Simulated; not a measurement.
# Simulated STM of Co monolayer on Ta(110), started ferromagnetic

Wanted: filled- and empty-state images of Co monolayer on Ta(110), started ferromagnetic.

Calculated with an electronic-structure code; plane-wave DFT, PBE, built-in PAW, in the first sound run; inputs show where later runs differ.

Report form: the programs' logs are mostly left out.

## 1. The structure

The cell holds 10 atoms: 8 Ta and 2 Co. Its edges and angles: a = 4.681 Å, b = 3.310 Å, c = 25.999 Å, α = 90.0°, β = 90.0°, γ = 90.0°. Vacuum lies along c.

## 2. Relaxing the slab

The structure is relaxed first, because levels and dipoles at a surface follow the positions of the outer atoms.

The input, input.yaml:

```yaml
crystal:
  lattice:
    - [4.6810468915, 0.0, 0.0]
    - [0.0, 3.31, 0.0]
    - [0.0, 0.0, 25.9986242596]
  atoms:
    - { symbol: Ta, position: [0.0, 0.0, 0.3269403763] }
    - { symbol: Ta, position: [0.5, 0.5, 0.3269403763] }
    - { symbol: Ta, position: [0.0, 0.5, 0.4169652724] }
    - { symbol: Ta, position: [0.5, 0.0, 0.4169652724] }
    - { symbol: Ta, position: [0.0, 0.0, 0.5069901684] }
    - { symbol: Ta, position: [0.5, 0.5, 0.5069901684] }
    - { symbol: Ta, position: [0.0, 0.5, 0.5970150644] }
    - { symbol: Ta, position: [0.5, 0.0, 0.5970150644] }
    - { symbol: Co, position: [0.0, 0.0, 0.6730596237], spin: 3.0 }
    - { symbol: Co, position: [0.5, 0.5, 0.6730596237], spin: 3.0 }
magnetization:
  spin_polarized: true
kpoints:
  mp_grid: { grid: [6, 8, 1] }
hamiltonian:
  xc: pbe
scf:
  occupations: { method: fermi_dirac, width: 0.1 }
  convergence: { dr2_threshold: 1.0e-08 }
efield:
  axis: 3
  dipole_correction: true
  ramp_position: 0.97
  ramp_width: 0.06
relax:
  f_tol: 0.015
  max_steps: 90
  constraints: [{ sites: [0, 1, 2, 3] }]
output:
  write_potential: true
  write_density: true
  volumetric_format: npy
```

On the command line:

```
$ dft run input.yaml --threads 4 --pin off --max-ram 12288MiB --backend cpu --events-out ev --progress --plain --runs-dir out
```

Elapsed: 3.9 min, on 4 threads of Arm Neoverse V1, shared host; peak memory 1.7 GiB; 15 min of CPU time.

The steps of the relaxation:

| step | energy less that of the first step (eV) | largest force component (eV/Å) |
| --- | --- | --- |
| 1 | 0.0000 | 0.8825 |
| 2 | -0.1191 | 0.2648 |
| 3 | -0.1235 | 0.1670 |
| 4 | -0.1293 | 0.0101 |

Forces are held to the 8 operations that the run works with; a distortion that breaks them can't arise in this run.

The atoms that moved most (Å):

| atom | dx | dy | dz | length |
| --- | --- | --- | --- | --- |
| Co10 | 0.000 | 0.000 | -0.129 | 0.129 |
| Co9 | 0.000 | 0.000 | -0.129 | 0.129 |
| Ta7 | 0.000 | 0.000 | 0.022 | 0.022 |
| Ta8 | 0.000 | 0.000 | 0.022 | 0.022 |
| Ta5 | 0.000 | 0.000 | -0.011 | 0.011 |
| Ta6 | 0.000 | 0.000 | -0.011 | 0.011 |

This step gave:

* energy at zero smearing: -89705.6984 eV
* total moment: 2.672 μB
* work function, upper face: 4.004 eV
* work function, lower face: 4.774 eV
* dipole along the normal: 0.06596 e·Å
* step between the vacuum levels: -0.7703 eV

Site moment by atom:

| atom | site moment (μB) |
| --- | --- |
| Ta1 | 0.00 |
| Ta2 | 0.00 |
| Ta3 | 0.02 |
| Ta4 | 0.02 |
| Ta5 | 0.01 |
| Ta6 | 0.01 |
| Ta7 | 0.02 |
| Ta8 | 0.02 |
| Co9 | 1.30 |
| Co10 | 1.30 |

The relaxation took 4 steps and lowered the energy by 0.13 eV; the largest force on the free atoms ends at 0.010 eV/Å.

The work function of the upper face is 4.00 eV.

## 3. Images and spectra

This step: plane-wave DFT, PBE, built-in PAW; Tersoff-Hamann images.

In the Tersoff-Hamann model the current follows the density of the states between the Fermi level and the bias, at the tip's place. That density is a faint tail, so the mesh is dense, empty bands are added and converged tightly, and narrow windows give the spectrum.

The input, input.yaml:

```yaml
crystal:
  lattice:
    - [4.6810468915, 0.0, 0.0]
    - [0.0, 3.31, 0.0]
    - [0.0, 0.0, 25.9986242596]
  atoms:
    - { symbol: Ta, position: [0.0, 0.0, 0.3269403763] }
    - { symbol: Ta, position: [0.5, 0.5, 0.3269403763] }
    - { symbol: Ta, position: [0.0, 0.5, 0.4169652724] }
    - { symbol: Ta, position: [0.5, 0.0, 0.4169652724] }
    - { symbol: Ta, position: [0.0, 0.0, 0.5065711833] }
    - { symbol: Ta, position: [0.5, 0.5, 0.5065711833] }
    - { symbol: Ta, position: [0.0, 0.5, 0.5978674124] }
    - { symbol: Ta, position: [0.5, 0.0, 0.5978674124] }
    - { symbol: Co, position: [0.0, 0.0, 0.6681000857], spin: 3.0 }
    - { symbol: Co, position: [0.5, 0.5, 0.6681000857], spin: 3.0 }
magnetization:
  spin_polarized: true
kpoints:
  mp_grid: { grid: [14, 18, 1] }
hamiltonian:
  xc: pbe
scf:
  occupations: { method: fermi_dirac, width: 0.05 }
  convergence: { dr2_threshold: 1.0e-09 }
  n_extra_bands: 22
efield:
  axis: 3
  dipole_correction: true
  ramp_position: 0.97
  ramp_width: 0.06
output:
  band_densities:
    - { e_range: [-0.05, 0] }
    - { e_range: [-0.4, 0] }
    - { e_range: [-1.2, 0] }
    - { e_range: [0, 0.05] }
    - { e_range: [0, 0.4] }
    - { e_range: [0, 1.2] }
    - { e_range: [-2.0, -1.8] }
    - { e_range: [-1.8, -1.6] }
    - { e_range: [-1.6, -1.4] }
    - { e_range: [-1.4, -1.2] }
    - { e_range: [-1.2, -1.0] }
    - { e_range: [-1.0, -0.8] }
    - { e_range: [-0.8, -0.6] }
    - { e_range: [-0.6, -0.4] }
    - { e_range: [-0.4, -0.2] }
    - { e_range: [-0.2, 0.0] }
    - { e_range: [0.0, 0.2] }
    - { e_range: [0.2, 0.4] }
    - { e_range: [0.4, 0.6] }
    - { e_range: [0.6, 0.8] }
    - { e_range: [0.8, 1.0] }
    - { e_range: [1.0, 1.2] }
    - { e_range: [1.2, 1.4] }
    - { e_range: [1.4, 1.6] }
    - { e_range: [1.6, 1.8] }
    - { e_range: [1.8, 2.0] }
  band_residual_tolerance: 0.0001
  dos: { projected: true, e_range: [-5, 4] }
  write_potential: true
  write_density: true
  volumetric_format: npy
```

The job ended after 6.1 min (4 threads; peak memory 5.4 GiB).

This step gave:

```
energy at zero smearing        : -89705.7048 eV
total moment                   : 2.802 μB
work function, upper face      : 3.985 eV
work function, lower face      : 4.797 eV
dipole along the normal        : 0.06948 e·Å
decay constant at -0.05 V      : 1.101 Å⁻¹
decay constant at -0.4 V       : 1.156 Å⁻¹
decay constant at -1.2 V       : 1.160 Å⁻¹
decay constant at +0.05 V      : 1.047 Å⁻¹
decay constant at +0.4 V       : 1.052 Å⁻¹
decay constant at +1.2 V       : 0.9735 Å⁻¹
step between the vacuum levels : -0.8114 eV
```

Tip height over the top atom over a1 and a2. Constant current at the density 5.449e-06 e/Å^3, sample bias +0.05 V.

Ten even steps from '_' (3.466 Å) to '@' (3.525 Å):
```
@@@@%%##**==::______::==**##%%@@
@@@@%%##**==::..__..::==**##%%@@
%%%%%%##**==--::..::--==**##%%%%
######****++----::----++****####
**********++====--====++********
++++++******++++++++++******++++
--====++******************++====
::----++****##########****++----
..::--==**##%%%%%%%%%%##**==--::
__..::==**##%%@@@@@@%%##**==::..
____::==**##%%@@@@@@%%##**==::__
____::==**##@@@@@@@@@@##**==::__
____::==**##%%@@@@@@%%##**==::__
__..::==**##%%@@@@@@%%##**==::..
..::--==**##%%%%%%%%%%##**==--::
::----++****##########****++----
--====++******************++====
++++++******++++++++++******++++
**********++====--====++********
######****++----::----++****####
%%%%%%##**==--::..::--==**##%%%%
@@@@%%##**==::..__..::==**##%%@@
@@@@%%##**==::______::==**##%%@@
@@@@@@##**==::______::==**##@@@@
```
Columns: a1 from 0 to 0.938; rows upwards: a2 from 0 to 0.958.

Tip height over the top atom over a1 and a2. Constant current at the density 5.225e-04 e/Å^3, sample bias +1.2 V.

Ten even steps from '_' (3.485 Å) to '@' (3.518 Å):
```
@@@@##**--::__________::--**##@@
@@@@##++--::..______..::--++##@@
%%%%**++--::..........::--++**%%
####**++----::::::::::----++**##
****++==------------------==++**
++====------====++====------====
----------==++******++==--------
::::::----++**######**++----::::
......::--++**%%%%%%**++--::....
____..::--++##@@@@@@##++--::..__
______::--**##@@@@@@##**--::____
______::--**%%@@@@@@%%**--::____
______::--**##@@@@@@##**--::____
____..::--++##@@@@@@##++--::..__
......::--++**%%%%%%**++--::....
::::::----++**######**++----::::
----------==++******++==--------
++====------====++====------====
****++==------------------==++**
####**++----::::::::::----++**##
%%%%**++--::..........::--++**%%
@@@@##++--::..______..::--++##@@
@@@@##**--::__________::--**##@@
@@@@%%**--::__________::--**%%@@
```
Columns: a1 from 0 to 0.938; rows upwards: a2 from 0 to 0.958.

Tip height over the top atom over a1 and a2. Constant current at the density 4.979e-04 e/Å^3, sample bias +1.2 V, tip polarisation 0.4 along the up spin.

Ten even steps from '_' (3.486 Å) to '@' (3.517 Å):
```
@@@@##++--::__________::--++##@@
@@%%##++--::..______..::--++##%%
%%%%##++--::..........::--++##%%
####**==----::::::::::----==**##
****++==------------------==++**
++======--======++======--======
----------==++******++==--------
::::::----==**######**==----::::
......::--++##%%%%%%##++--::....
____..::--++##%%@@%%##++--::..__
______::--++##@@@@@@##++--::____
______::--++%%@@@@@@%%++--::____
______::--++##@@@@@@##++--::____
____..::--++##%%@@%%##++--::..__
......::--++##%%%%%%##++--::....
::::::----==**######**==----::::
----------==++******++==--------
++======--======++======--======
****++==------------------==++**
####**==----::::::::::----==**##
%%%%##++--::..........::--++##%%
@@%%##++--::..______..::--++##%%
@@@@##++--::__________::--++##@@
@@@@%%++--::__________::--++%%@@
```
Columns: a1 from 0 to 0.938; rows upwards: a2 from 0 to 0.958.

Tip height over the top atom over a1 and a2. Constant current at the density 3.215e-06 e/Å^3, sample bias -0.05 V.

Ten even steps from '0' (3.485 Å) to '9' (3.510 Å):
```
9998642000246899
9998652101256899
8888653212356888
7777654222456777
6667665434566766
5566666555666665
3456676666676654
2245677777776542
1235688888886532
0125689999986521
0024689999986420
0024689999986420
0024689999986420
0125689999986521
1235688888886532
2245677777776542
3456676666676654
5566666555666665
6667665434566766
7777654222456777
8888653212356888
9998652101256899
9998642000246899
9998642000246899
```
Columns: a1 from 0 to 0.938; rows upwards: a2 from 0 to 0.958.

Density over a1 and a2. Constant height 3.5 Å over the top atom, sample bias -0.4 V.

Ten even steps from '_' (2.64 × 1e-5 e/Å³) to '@' (2.77 × 1e-5 e/Å³):
```
####@@@@@@##--..__..--##@@@@@@##
**##%%@@@@##==..__..==##@@@@%%##
****%%@@@@##==::..::==##@@@@%%**
++**##@@@@##++::..::++##@@@@##**
==++##@@@@%%++--::--++%%@@@@##++
--==**%%@@%%**==--==**%%@@%%**==
::--++%%@@@@##++==++##@@@@%%++--
..::++##@@@@##**++**##@@@@##++::
..::==##@@@@%%******%%@@@@##==::
__..==##@@@@%%##**##%%@@@@##==..
__..--##@@@@@@######@@@@@@##--..
__..--##@@@@@@######@@@@@@##--..
__..--##@@@@@@######@@@@@@##--..
__..==##@@@@%%##**##%%@@@@##==..
..::==##@@@@%%******%%@@@@##==::
..::++##@@@@##**++**##@@@@##++::
::--++%%@@@@##++==++##@@@@%%++--
--==**%%@@%%**==--==**%%@@%%**==
==++##@@@@%%++--::--++%%@@@@##++
++**##@@@@##++::..::++##@@@@##**
****%%@@@@##==::..::==##@@@@%%**
**##%%@@@@##==..__..==##@@@@%%##
####@@@@@@##--..__..--##@@@@@@##
####@@@@@@##--..__..--##@@@@@@##
```
Columns: a1 from 0 to 0.938; rows upwards: a2 from 0 to 0.958.

Table of local density of states 4 A over the top atom by energy, zero at the Fermi level; values in e/(Å³ eV):

| energy (eV) | mean over the cell | over the first top atom | over the second top atom | over Co (atom 9) | over Ta (atom 7) |
| --- | --- | --- | --- | --- | --- |
| -1.90 | 1.1e-5 | 1.0e-5 | 1.0e-5 | 1.0e-5 | 1.1e-5 |
| -1.70 | 2.0e-5 | 2.0e-5 | 2.0e-5 | 2.0e-5 | 1.9e-5 |
| -1.50 | 2.2e-5 | 2.2e-5 | 2.2e-5 | 2.2e-5 | 2.1e-5 |
| -1.30 | 1.1e-5 | 1.1e-5 | 1.1e-5 | 1.1e-5 | 1.2e-5 |
| -1.10 | 1.1e-5 | 1.1e-5 | 1.1e-5 | 1.1e-5 | 1.2e-5 |
| -0.90 | 2.4e-5 | 2.4e-5 | 2.4e-5 | 2.4e-5 | 2.4e-5 |
| -0.70 | 5.0e-5 | 4.9e-5 | 4.9e-5 | 4.9e-5 | 5.0e-5 |
| -0.50 | 2.5e-5 | 2.4e-5 | 2.4e-5 | 2.4e-5 | 2.5e-5 |
| -0.30 | 2.2e-5 | 2.1e-5 | 2.1e-5 | 2.1e-5 | 2.2e-5 |
| -0.10 | 2.1e-5 | 2.1e-5 | 2.1e-5 | 2.1e-5 | 2.1e-5 |
| -0.03 | 2.1e-5 | 2.2e-5 | 2.2e-5 | 2.2e-5 | 2.1e-5 |
| 0.03 | 3.9e-5 | 4.0e-5 | 4.0e-5 | 4.0e-5 | 3.7e-5 |
| 0.10 | 4.2e-5 | 4.4e-5 | 4.4e-5 | 4.4e-5 | 4.1e-5 |
| 0.30 | 6.3e-5 | 6.6e-5 | 6.6e-5 | 6.6e-5 | 6.0e-5 |
| 0.50 | 1.8e-4 | 1.8e-4 | 1.8e-4 | 1.8e-4 | 1.7e-4 |
| 0.70 | 2.3e-4 | 2.4e-4 | 2.4e-4 | 2.4e-4 | 2.3e-4 |
| 0.90 | 2.0e-4 | 2.1e-4 | 2.1e-4 | 2.1e-4 | 2.0e-4 |
| 1.10 | 2.7e-4 | 2.8e-4 | 2.8e-4 | 2.8e-4 | 2.7e-4 |
| 1.30 | 1.6e-4 | 1.7e-4 | 1.7e-4 | 1.7e-4 | 1.6e-4 |
| 1.50 | 2.6e-4 | 2.6e-4 | 2.6e-4 | 2.6e-4 | 2.6e-4 |
| 1.70 | 6.7e-4 | 6.7e-4 | 6.7e-4 | 6.7e-4 | 6.7e-4 |
| 1.90 | 3.5e-4 | 3.5e-4 | 3.5e-4 | 3.5e-4 | 3.5e-4 |

The spin polarisation of the vacuum states at 4 A by energy, zero at the Fermi level:

| energy (eV) | mean over the cell | over the first top atom | over the second top atom | over Co (atom 9) | over Ta (atom 7) |
| --- | --- | --- | --- | --- | --- |
| -1.90 | 0.708 | 0.702 | 0.702 | 0.702 | 0.704 |
| -1.70 | 0.635 | 0.655 | 0.655 | 0.655 | 0.613 |
| -1.50 | 0.515 | 0.553 | 0.553 | 0.553 | 0.474 |
| -1.30 | -0.630 | -0.597 | -0.597 | -0.597 | -0.674 |
| -1.10 | -0.290 | -0.213 | -0.213 | -0.213 | -0.329 |
| -0.90 | -0.736 | -0.707 | -0.707 | -0.707 | -0.761 |
| -0.70 | -0.794 | -0.778 | -0.778 | -0.778 | -0.804 |
| -0.50 | -0.365 | -0.305 | -0.305 | -0.305 | -0.392 |
| -0.30 | 0.271 | 0.316 | 0.316 | 0.316 | 0.259 |
| -0.10 | 0.0349 | 0.0397 | 0.0397 | 0.0397 | 0.0477 |
| -0.03 | -0.426 | -0.455 | -0.455 | -0.455 | -0.392 |
| 0.03 | -0.593 | -0.606 | -0.606 | -0.606 | -0.575 |
| 0.10 | -0.353 | -0.368 | -0.368 | -0.368 | -0.335 |
| 0.30 | -0.398 | -0.431 | -0.431 | -0.431 | -0.378 |
| 0.50 | 0.446 | 0.450 | 0.450 | 0.450 | 0.441 |
| 0.70 | 0.0496 | 0.0541 | 0.0541 | 0.0541 | 0.0470 |
| 0.90 | -0.525 | -0.529 | -0.529 | -0.529 | -0.518 |
| 1.10 | -0.299 | -0.307 | -0.307 | -0.307 | -0.292 |
| 1.30 | -0.425 | -0.439 | -0.439 | -0.439 | -0.414 |
| 1.50 | 0.249 | 0.244 | 0.244 | 0.244 | 0.253 |
| 1.70 | 0.174 | 0.176 | 0.176 | 0.176 | 0.173 |
| 1.90 | -0.237 | -0.233 | -0.233 | -0.233 | -0.241 |

States from -0.4 to 0 eV. Table of planar mean of the window's density by height over the top atom:

| height over the top atom (Å) | planar mean of the window's density (e/Å³) |
| --- | --- |
| 1.50 | 0.00243 |
| 1.75 | 0.00142 |
| 2.00 | 8.1e-4 |
| 2.25 | 4.6e-4 |
| 2.50 | 2.6e-4 |
| 2.75 | 1.5e-4 |
| 3.00 | 8.5e-5 |
| 3.25 | 4.8e-5 |
| 3.50 | 2.7e-5 |
| 3.75 | 1.5e-5 |
| 4.00 | 8.6e-6 |
| 4.25 | 4.8e-6 |
| 4.50 | 2.7e-6 |
| 4.75 | 1.5e-6 |
| 5.00 | 8.4e-7 |
| 5.25 | 4.7e-7 |
| 5.50 | 2.6e-7 |
| 5.75 | 1.5e-7 |
| 6.00 | 8.3e-8 |
| 6.25 | 4.7e-8 |
| 6.50 | 2.6e-8 |
| 6.75 | 1.5e-8 |
| 7.00 | 8.7e-9 |

Projected DOS per atom over height of the atomic layer and energy from the Fermi level. Layers: Ta2 Ta2 Ta2 Ta2 Co2 from below.

Ten even steps from '_' (0.13 states/eV) to '@' (3.69 states/eV), each cell a mean:
```
==--::==__
::::::--__
::::::::__
::::::::__
::..______
::____..__
..____....
..____::..
::....::--
--::::..==
++----::==
==----::**
======..##
------::%%
....::--@@
__..__..++
::::::::==
..::..----
......::::
__....::..
____....__
__________
```
Columns: height of the atomic layer (Å) from 8.5 to 17.4 (not evenly spaced); rows upwards: energy from the Fermi level (eV) from -4.97 to 3.92.

Spin density in the ca plane at fractional y = 0.000, with atoms of Ta and Co within 0.2 Å of it.

Ten even steps from '0' (0.0 e/Å³) to '9' (3.4 e/Å³), each cell a mean:
```
00000000000000000000000154100000000000000000
00000000000000000000000000000000000000000000
00000000000000000000000000000000000000000000
00000000000000000000000000000000000000000000
00000000000000000000000000000000000000000000
00000000000000000000000000000000000000000000
00000000000000000000000000000000000000000000
00000000000000000000000000000000000000000000
00000000000000000000000000000000000000000000
00000000000000000000000000000000000000000000
00000000000000000000000011000000000000000000
00000000000000000000000298100000000000000000
```
Columns run along c (16.0 Å, from fractional 0.33 to 0.94 of the cell), rows up along a (4.7 Å). Atoms in or near the plane, at fractional coordinates: Ta at (0.33, 0.00), Ta at (0.42, 0.50), Ta at (0.51, 0.00), Ta at (0.60, 0.50), Co at (0.67, 0.00).

Band density in the ca plane at fractional y = 0.000, with atoms of Ta and Co within 0.2 Å of it.

Ten steps, logarithmic in the rise over the least value, from '0' (0.00 Å⁻³) to '9' (0.14 Å⁻³), each cell a mean:
```
33322222222333332111002588520000000000000000
32111222221122111111101344310000000000000000
21011122211112111111111111100000000000000000
21011122111111111112210010000000000000000000
11111233122111111112211000000000000000000000
11112322332211122222231111000000000000000000
11112332222211122222221111000000000000000000
21111132111111111112210000000000000000000000
21011122111111111111110111100000000000000000
21111122221112111111101222210000000000000000
33222222222223221111002466420000000000000000
33332222223332332111002699520000000000000000
```
Columns run along c (16.0 Å, from fractional 0.33 to 0.94 of the cell), rows up along a (4.7 Å). Atoms in or near the plane, at fractional coordinates: Ta at (0.33, 0.00), Ta at (0.42, 0.50), Ta at (0.51, 0.00), Ta at (0.60, 0.50), Co at (0.67, 0.00).

(Continued in part 2 of 2.)

[Logs are printed without paths, hosts, clocks, repeated set-up lines and the standing remarks that a program may print on its own settings, such as how far it seeks lower states.]

[Hosts, paths, dates, database ids (printed as entryN), source tags and the programs' standing remarks are cut or masked in the printed files.]
